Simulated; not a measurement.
Entries from a set of simulations; values are calculated unless marked as measured.

```
Na2IF: relaxing a made-up structure
1.0
     2.01471    1.16319    6.59602
    -2.01471    1.16319    6.59602
     0.00000   -2.32639    6.59602
I Na F
1 2 1
Direct
  0.00000 0.00000 0.00000
  0.77137 0.77137 0.77137
  0.22863 0.22863 0.22863
  0.50000 0.50000 0.50000
# method: DFT, PBE, plane-wave PAW, files of the set soft_1, scalar-relativistic, no spin, cell and ions relaxed at zero pressure; PAW set soft_1 (and 1 further level or step)
# program: unnamed code
# settings of one run: cutoff 420 eV, 8×8×8 k-mesh, Fermi-Dirac occupations, smearing width 0.05 eV, PAW set soft 1
# cost: 2 runs, 28 s in all on 4 threads of Arm Neoverse V1, shared host (the runs of this entry)
# notes: Spin-orbit coupling is left out, which can matter for elements this heavy.
# space group, relaxed: R-3m
# conventional cell: a = 4.029, b = 4.029, c = 19.788 Å; α = 90.0°, β = 90.0°, γ = 120.0°
# volume per atom: 23.19 Å³ (guess 21.82)
```

[Logs are printed without paths, hosts, clocks, repeated set-up lines and the standing remarks that a program may print on its own settings, such as how far it seeks lower states.]

[Hosts, paths, dates, database ids (printed as entryN), source tags and the programs' standing remarks are cut or masked in the printed files.]
